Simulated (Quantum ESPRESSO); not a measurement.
# Strain and the band edges of TiO2 (invented, CdI2 type), part 2 of 3

What does a small strain do to the gap and valleys of TiO2 (invented, CdI2 type)? The cell was relaxed beforehand at this level; its volume lies 17.3 % over that of the starting entry.

Quantum ESPRESSO 7.5; DFT PBE, scalar-relativistic, plane waves, GBRV ultrasoft pseudopotentials.

So far. Step 2 (Ground state): At this level the gap is 2.68 eV on the k-mesh of the self-consistent run, which can miss the band edges. Step 3 (Effective masses): The refined gap is 2.639 eV, 42 meV under the value on the ground-state mesh, which misses an extremum.

## (8) Ground state of the strained cell: along x, +1 %

A stretch along x gives the potentials and stresses for that axis.

The cell differs from the one that the last finished run ended in (a 2.961 → 3.021 Å, b 2.961 → 2.998 Å, c 5.442 → 5.497 Å, γ 120.0 → 120.2°).

The input, relax.in:

```
&CONTROL
  calculation   = 'relax'
  prefix        = 'x'
  outdir        = './tmp'
  pseudo_dir    = './pseudo'
  tprnfor       = .true.
  tstress       = .true.
  forc_conv_thr = 1.5d-04
  etot_conv_thr = 1.0d-06
  nstep         = 40
/
&SYSTEM
  ibrav       = 0
  nat         = 3
  ntyp        = 2
  ecutwfc     = 45.0
  ecutrho     = 270.0
  occupations = 'fixed'
  nbnd        = 14
/
&ELECTRONS
  conv_thr         = 1.0d-10
  mixing_beta      = 0.7
  electron_maxstep = 100
/
&IONS
/
ATOMIC_SPECIES
 Ti     47.8670  Ti.upf
 O      15.9990  O.upf
CELL_PARAMETERS angstrom
     3.020654282    0.000000000    0.000000000
    -1.510327141    2.590062717    0.000000000
     0.000000000    0.000000000    5.496738145
ATOMIC_POSITIONS crystal
 Ti     0.000000000   0.000000000   0.000000000
 O      0.333333333   0.666666667   0.175730090
 O      0.666666667   0.333333333   0.824269910
K_POINTS automatic
 6 6 4 0 0 0
```

Launch:

```bash
> OMP_NUM_THREADS=1 mpirun -n 4 pw.x -nk 4 -in relax.in > relax.out
```

The log of the run:

```text
[banner, memory and clock lines left out]
Program PWSCF v.7.5

     Message from routine setup:
     using ibrav=0 with symmetry is DISCOURAGED, use correct ibrav instead

     G-vector sticks info

     bravais-lattice index     =            0
     lattice parameter (alat)  =       5.7082  a.u.
     unit-cell volume          =     290.2104 (a.u.)^3
     number of atoms/cell      =            3
     number of atomic types    =            2
     number of electrons       =        24.00
[...]
bfgs converged in   5 scf cycles and   4 bfgs steps
     (criteria: energy <  1.0E-06 Ry, force <  1.5E-04 Ry/Bohr)

     End of BFGS Geometry Optimization

     Final energy             =    -184.2008821631 Ry

     File ./tmp/x.bfgs deleted, as requested
Begin final coordinates

ATOMIC_POSITIONS (crystal)
[...]
O                0.3334426936        0.6668853881        0.1745703714
O                0.6665573064        0.3331146119        0.8254296286
End final coordinates

     XML data file, charge density, pseudopotentials, collected wavefunctions
[key lines of the parts left out:]
!    total energy              =    -184.20088216 Ry
convergence has been achieved in   5 iterations
```

The job ended after 18 s (4 MPI ranks of Intel Xeon Platinum 8488C (Sapphire Rapids), shared host; peak memory 0.17 GiB; 72 s of CPU time).

The steps of the relaxation:

```
step  energy less that of the first step (eV)  largest force (eV/Å)
   1                                   0.0000                0.1226
   2                                  -0.0005                0.0744
   3                                  -0.0008                0.0212
   4                                  -0.0008                0.0018
   5                                  -0.0008                0.0013
```

The relaxed structure:

```
Ti O
1.0
     3.02065    0.00000    0.00000
    -1.51033    2.59006    0.00000
     0.00000    0.00000    5.49674
Ti O
1 2
Direct
  0.00000 0.00000 0.00000
  0.33344 0.66689 0.17457
  0.66656 0.33311 0.82543
```

The relaxation ends 0.3 meV an atom lower, with a largest force of 0.0013 eV/Å.

## (9) Strained cell: along x, +1 %

The input, bands.in:

```
&CONTROL
  verbosity = 'high'
  calculation   = 'bands'
  prefix        = 'x'
  outdir        = './tmp'
  pseudo_dir    = './pseudo'
/
&SYSTEM
  nbnd = 19
  ibrav       = 0
  nat         = 3
  ntyp        = 2
  ecutwfc     = 45.0
  ecutrho     = 270.0
  occupations = 'fixed'
/
&ELECTRONS
  diago_full_acc = .true.
  diago_thr_init = 1.0d-9
  conv_thr         = 1.0d-10
  mixing_beta      = 0.7
  electron_maxstep = 100
/
ATOMIC_SPECIES
 Ti     47.8670  Ti.upf
 O      15.9990  O.upf
CELL_PARAMETERS angstrom
     3.020654282    0.000000000    0.000000000
    -1.510327141    2.590062717    0.000000000
     0.000000000    0.000000000    5.496738145
ATOMIC_POSITIONS crystal
 Ti     0.000000000   0.000000000   0.000000000
 O      0.333442694   0.666885388   0.174570371
 O      0.666557306   0.333114612   0.825429629
K_POINTS crystal
 8
   0.000000000  0.000000000  0.500000000 1
   0.333333333  0.333333333  0.000000000 1
   0.500000000  0.500000000  0.500000000 1
   0.000000000  0.500000000  0.500000000 1
   0.500000000  0.000000000  0.500000000 1
  -0.275884291  0.137945322 -0.000033536 1
  -0.137938969 -0.137945322 -0.000033536 1
  -0.137938969  0.275884291  0.000033536 1
```

Launch:

```bash
> OMP_NUM_THREADS=1 mpirun -n 4 pw.x -nk 4 -in bands.in > bands.out
```

The log of the run:

```text
[banner, memory and clock lines left out]
Program PWSCF v.7.5

     Atomic positions and unit cell read from directory:
     ./tmp/x.save/

     Message from routine setup:
     using ibrav=0 with symmetry is DISCOURAGED, use correct ibrav instead

     G-vector sticks info

     bravais-lattice index     =            0
     lattice parameter (alat)  =       5.7082  a.u.
     unit-cell volume          =     290.2104 (a.u.)^3
     number of atoms/cell      =            3
     number of atomic types    =            2
     number of electrons       =        24.00
[...]
10.1183  17.5979  17.8504

          k = 0.5000 0.8747 0.2748 (  1480 PWs)   bands (ev):

[...]
10.6177  15.4874  16.9840

          k = 0.0000 0.5831 0.2748 (  1484 PWs)   bands (ev):

[...]
10.5912  15.5192  17.0045

     [... levels at further points cut ...]
          k =-0.1379 0.2413 0.0000 (  1472 PWs)   bands (ev):

   -52.4249 -28.7047 -28.6714 -28.5160 -12.8303 -11.9725   0.2713   0.7099
     0.8507   2.1010   2.6690   3.9806   7.1982   7.2540   7.9823  10.0414
    10.2676  12.9777  16.8888

     XML data file, pseudopotentials, collected wavefunctions
```

Wall time 1.8 s (4 MPI ranks); peak memory 0.17 GiB.

From the highest filled level of the list; bands 1 to 12 are filled. Levels at the listed points:

```
     k1       k2   k3  band 10 (eV)  band 11 (eV)  band 12 (eV)  band 13 (eV)  band 14 (eV)  band 15 (eV)
      0        0  0.5       -0.9258       -0.2902       -0.2475          2.58         2.618         4.309
 0.3333   0.3333    0        -1.526        -1.468        -1.103         2.763         3.843          3.88
    0.5      0.5  0.5         -1.68        -1.281       -0.6265         2.864         3.569         3.674
      0      0.5  0.5        -1.695        -1.337       -0.6061         2.853         3.614         3.677
    0.5        0  0.5         -1.68        -1.281       -0.6265         2.864         3.569         3.674
-0.2759   0.1379    0        -1.867        -1.279       -0.0012         3.206         3.277         3.992
-0.1379  -0.1379    0         -1.88        -1.312             0         3.218         3.273         4.002
-0.1379   0.2759    0         -1.88        -1.312             0         3.218         3.273         4.002
```

## (10) Ground state of the strained cell: along x, -1 %

The opposite sign, so that central differences cancel the even orders.

The cell differs from the one that the last finished run ended in (a 3.021 → 2.961 Å, b 2.998 → 2.983 Å, γ 120.2 → 119.8°).

relax.in, as its differences from that of step 8:

```diff
@@ -31,4 +31,4 @@
 CELL_PARAMETERS angstrom
-     3.020654282    0.000000000    0.000000000
-    -1.510327141    2.590062717    0.000000000
+     2.960839345    0.000000000    0.000000000
+    -1.480419673    2.590062717    0.000000000
      0.000000000    0.000000000    5.496738145
```

Launch:

```bash
> OMP_NUM_THREADS=1 mpirun -n 4 pw.x -nk 4 -in relax.in > relax.out
```

The log of the run:

```text
[banner, memory and clock lines left out]
Program PWSCF v.7.5

     Message from routine setup:
     using ibrav=0 with symmetry is DISCOURAGED, use correct ibrav instead

     G-vector sticks info

     bravais-lattice index     =            0
     lattice parameter (alat)  =       5.5952  a.u.
     unit-cell volume          =     284.4636 (a.u.)^3
     number of atoms/cell      =            3
     number of atomic types    =            2
     number of electrons       =        24.00
[...]
bfgs converged in   5 scf cycles and   4 bfgs steps
     (criteria: energy <  1.0E-06 Ry, force <  1.5E-04 Ry/Bohr)

     End of BFGS Geometry Optimization

     Final energy             =    -184.2008448475 Ry

     File ./tmp/x.bfgs deleted, as requested
Begin final coordinates

ATOMIC_POSITIONS (crystal)
[...]
O                0.3331665210        0.6663330430        0.1768251896
O                0.6668334790        0.3336669570        0.8231748104
End final coordinates

     XML data file, charge density, pseudopotentials, collected wavefunctions
[key lines of the parts left out:]
!    total energy              =    -184.20084485 Ry
convergence has been achieved in   5 iterations
```

Run time: 18 s. Hardware: 4 MPI ranks; peak memory 0.17 GiB; 72 s of CPU time.

Relaxation path:

```
step  energy less that of the first step (eV)  largest force (eV/Å)
   1                                   0.0000                0.1214
   2                                  -0.0005                0.0714
   3                                  -0.0007                0.0167
   4                                  -0.0007                0.0018
   5                                  -0.0007                0.0013
```

The relaxed structure:

```xyz
3
Lattice="2.9608 0.0000 0.0000 -1.4804 2.5901 0.0000 0.0000 0.0000 5.4967" Properties=species:S:1:pos:R:3 pbc="T T T"
Ti    0.0000    0.0000    0.0000
O     0.0000    1.7258    0.9720
O     1.4804    0.8642    4.5248
```

The relaxation ends 0.2 meV an atom lower, with a largest force of 0.0013 eV/Å.

## (11) Strained cell: along x, -1 %

bands.in, as its differences from that of step 9:

```diff
@@ -27,4 +27,4 @@
 CELL_PARAMETERS angstrom
-     3.020654282    0.000000000    0.000000000
-    -1.510327141    2.590062717    0.000000000
+     2.960839345    0.000000000    0.000000000
+    -1.480419673    2.590062717    0.000000000
      0.000000000    0.000000000    5.496738145
@@ -32,4 +32,4 @@
  Ti     0.000000000   0.000000000   0.000000000
- O      0.333442694   0.666885388   0.174570371
- O      0.666557306   0.333114612   0.825429629
+ O      0.333166521   0.666333043   0.176825190
+ O      0.666833479   0.333666957   0.823174810
 K_POINTS crystal
```

Launch:

```bash
> OMP_NUM_THREADS=1 mpirun -n 4 pw.x -nk 4 -in bands.in > bands.out
```

The log of the run:

```text
[banner, memory and clock lines left out]
Program PWSCF v.7.5

     Atomic positions and unit cell read from directory:
     ./tmp/x.save/

     Message from routine setup:
     using ibrav=0 with symmetry is DISCOURAGED, use correct ibrav instead

     G-vector sticks info

     bravais-lattice index     =            0
     lattice parameter (alat)  =       5.5952  a.u.
     unit-cell volume          =     284.4636 (a.u.)^3
     number of atoms/cell      =            3
     number of atomic types    =            2
     number of electrons       =        24.00
[...]
10.4631  17.9940  18.2675

          k = 0.5000 0.8574 0.2693 (  1444 PWs)   bands (ev):

[...]
10.9162  15.8434  17.3652

          k = 0.0000 0.5716 0.2693 (  1452 PWs)   bands (ev):

[...]
10.9282  15.8142  17.3448

     [... levels at further points cut ...]
          k =-0.1379 0.2365 0.0000 (  1447 PWs)   bands (ev):

   -52.1719 -28.4650 -28.4216 -28.2636 -12.6771 -11.8282   0.4228   0.8921
     0.9811   2.2617   2.8654   4.1441   7.4416   7.4876   8.2557  10.3005
    10.5776  13.2989  17.2829

     XML data file, pseudopotentials, collected wavefunctions
```

Elapsed: 2.2 s, on 4 MPI ranks; peak memory 0.17 GiB.

From the highest filled level of the list; bands 1 to 12 are filled. Levels at the listed points:

```
     k1       k2   k3  band 10 (eV)  band 11 (eV)  band 12 (eV)  band 13 (eV)  band 14 (eV)  band 15 (eV)
      0        0  0.5       -0.9474       -0.2599       -0.2152         2.653         2.697           4.4
 0.3333   0.3333    0         -1.57        -1.511        -1.116         2.889         3.946         3.986
    0.5      0.5  0.5        -1.766        -1.252       -0.6398         2.884         3.724         3.849
      0      0.5  0.5        -1.751        -1.195       -0.6621         2.889         3.726           3.8
    0.5        0  0.5        -1.766        -1.252       -0.6398         2.884         3.724         3.849
-0.2759   0.1379    0        -1.899        -1.315             0         3.308         3.336         4.118
-0.1379  -0.1379    0        -1.885        -1.281       -0.0024         3.295         3.341         4.109
-0.1379   0.2759    0        -1.885        -1.281       -0.0024         3.295         3.341         4.109
```

## (12) Ground state of the strained cell: along z, +1 %

A stretch along z gives the potentials and stresses for that axis.

The cell differs from the one that the last finished run ended in (a 2.961 → 2.991 Å, b 2.983 → 2.991 Å, c 5.497 → 5.552 Å, γ 119.8 → 120.0°).

relax.in, as its differences from that of step 10:

```diff
@@ -31,5 +31,5 @@
 CELL_PARAMETERS angstrom
-     2.960839345    0.000000000    0.000000000
-    -1.480419673    2.590062717    0.000000000
-     0.000000000    0.000000000    5.496738145
+     2.990746813    0.000000000    0.000000000
+    -1.495373407    2.590062717    0.000000000
+     0.000000000    0.000000000    5.551705526
 ATOMIC_POSITIONS crystal
```

Launch:

```bash
> OMP_NUM_THREADS=1 mpirun -n 4 pw.x -nk 4 -in relax.in > relax.out
```

The log of the run:

```text
[banner, memory and clock lines left out]
Program PWSCF v.7.5

     Message from routine setup:
     using ibrav=0 with symmetry is DISCOURAGED, use correct ibrav instead

     G-vector sticks info

     bravais-lattice index     =            0
     lattice parameter (alat)  =       5.6517  a.u.
     unit-cell volume          =     290.2104 (a.u.)^3
     number of atoms/cell      =            3
     number of atomic types    =            2
     number of electrons       =        24.00
[...]
bfgs converged in   5 scf cycles and   4 bfgs steps
     (criteria: energy <  1.0E-06 Ry, force <  1.5E-04 Ry/Bohr)

     End of BFGS Geometry Optimization

     Final energy             =    -184.2011622234 Ry

     File ./tmp/x.bfgs deleted, as requested
Begin final coordinates

ATOMIC_POSITIONS (crystal)
[...]
O                0.3333333330        0.6666666670        0.1739521065
O                0.6666666670        0.3333333330        0.8260478935
End final coordinates

     XML data file, charge density, pseudopotentials, collected wavefunctions
[key lines of the parts left out:]
!    total energy              =    -184.20116222 Ry
convergence has been achieved in   3 iterations
```

The job ended after 12 s (4 MPI ranks; peak memory 0.17 GiB).

The relaxation ends 0.6 meV an atom lower, with a largest force of 8.4e-5 eV/Å.

## (13) Strained cell: along z, +1 %

bands.in, as its differences from that of step 11:

```diff
@@ -27,9 +27,9 @@
 CELL_PARAMETERS angstrom
-     2.960839345    0.000000000    0.000000000
-    -1.480419673    2.590062717    0.000000000
-     0.000000000    0.000000000    5.496738145
+     2.990746813    0.000000000    0.000000000
+    -1.495373407    2.590062717    0.000000000
+     0.000000000    0.000000000    5.551705526
 ATOMIC_POSITIONS crystal
  Ti     0.000000000   0.000000000   0.000000000
- O      0.333166521   0.666333043   0.176825190
- O      0.666833479   0.333666957   0.823174810
+ O      0.333333333   0.666666667   0.173952106
+ O      0.666666667   0.333333333   0.826047894
 K_POINTS crystal
```

Launch:

```bash
> OMP_NUM_THREADS=1 mpirun -n 4 pw.x -nk 4 -in bands.in > bands.out
```

The log of the run:

```text
[banner, memory and clock lines left out]
Program PWSCF v.7.5

     Atomic positions and unit cell read from directory:
     ./tmp/x.save/

     Message from routine setup:
     using ibrav=0 with symmetry is DISCOURAGED, use correct ibrav instead

     G-vector sticks info

     bravais-lattice index     =            0
     lattice parameter (alat)  =       5.6517  a.u.
     unit-cell volume          =     290.2104 (a.u.)^3
     number of atoms/cell      =            3
     number of atomic types    =            2
     number of electrons       =        24.00
[...]
10.1259  17.6743  17.9224

          k = 0.5000 0.8660 0.2694 (  1484 PWs)   bands (ev):

[...]
10.6386  15.5419  17.0070

          k = 0.0000 0.5774 0.2694 (  1484 PWs)   bands (ev):

[...]
10.6386  15.5419  17.0070

     [... levels at further points cut ...]
          k =-0.1379 0.2389 0.0000 (  1470 PWs)   bands (ev):

   -52.4218 -28.7082 -28.6697 -28.5133 -12.8760 -12.0245   0.2198   0.6771
     0.7987   2.0613   2.6426   3.9352   7.1974   7.2466   7.9966  10.0450
    10.2991  12.9765  16.9181

     XML data file, pseudopotentials, collected wavefunctions
```

Wall time 2.1 s (4 MPI ranks); peak memory 0.17 GiB.

From the highest filled level of the list; bands 1 to 12 are filled. Levels at the listed points:

```
     k1       k2   k3  band 10 (eV)  band 11 (eV)  band 12 (eV)  band 13 (eV)  band 14 (eV)  band 15 (eV)
      0        0  0.5        -0.916       -0.2483       -0.2483         2.642         2.642          4.36
 0.3333   0.3333    0        -1.511        -1.511        -1.107         2.832         3.918         3.918
    0.5      0.5  0.5        -1.719        -1.263       -0.6355          2.88         3.674         3.742
      0      0.5  0.5        -1.719        -1.263       -0.6355          2.88         3.674         3.742
    0.5        0  0.5        -1.719        -1.263       -0.6355          2.88         3.674         3.742
-0.2759   0.1379    0        -1.874        -1.292             0         3.262         3.311         4.061
-0.1379  -0.1379    0        -1.874        -1.292             0         3.262         3.311         4.061
-0.1379   0.2759    0        -1.874        -1.292             0         3.262         3.311         4.061
```

## (14) Ground state of the strained cell: along z, -1 %

The opposite sign, so that central differences cancel the even orders.

The cell differs from the one that the last finished run ended in (c 5.552 → 5.442 Å).

relax.in, as its differences from that of step 12:

```diff
@@ -33,3 +33,3 @@
     -1.495373407    2.590062717    0.000000000
-     0.000000000    0.000000000    5.551705526
+     0.000000000    0.000000000    5.441770764
 ATOMIC_POSITIONS crystal
```

Launch:

```bash
> OMP_NUM_THREADS=1 mpirun -n 4 pw.x -nk 4 -in relax.in > relax.out
```

The log of the run:

```text
[banner, memory and clock lines left out]
Program PWSCF v.7.5

     Message from routine setup:
     using ibrav=0 with symmetry is DISCOURAGED, use correct ibrav instead

     G-vector sticks info

     bravais-lattice index     =            0
     lattice parameter (alat)  =       5.6517  a.u.
     unit-cell volume          =     284.4636 (a.u.)^3
     number of atoms/cell      =            3
     number of atomic types    =            2
     number of electrons       =        24.00
[...]
bfgs converged in   5 scf cycles and   4 bfgs steps
     (criteria: energy <  1.0E-06 Ry, force <  1.5E-04 Ry/Bohr)

     End of BFGS Geometry Optimization

     Final energy             =    -184.2011410132 Ry

     File ./tmp/x.bfgs deleted, as requested
Begin final coordinates

ATOMIC_POSITIONS (crystal)
[...]
O                0.3333333330        0.6666666670        0.1774617166
O                0.6666666670        0.3333333330        0.8225382834
End final coordinates

     XML data file, charge density, pseudopotentials, collected wavefunctions
[key lines of the parts left out:]
!    total energy              =    -184.20114101 Ry
convergence has been achieved in   3 iterations
```

Run time: 12 s. Hardware: 4 MPI ranks; peak memory 0.17 GiB.

The relaxation ends 0.6 meV an atom lower, with a largest force of 6.1e-5 eV/Å.

(Continued in part 3 of 3.)

[Launcher and loader lines and one remark on files are left out of these logs.]

[Logs are printed without paths, hosts, clocks, repeated set-up lines and the standing remarks that a program may print on its own settings, such as how far it seeks lower states.]

[Hosts, paths, dates, database ids (printed as entryN), source tags and the programs' standing remarks are cut or masked in the printed files.]
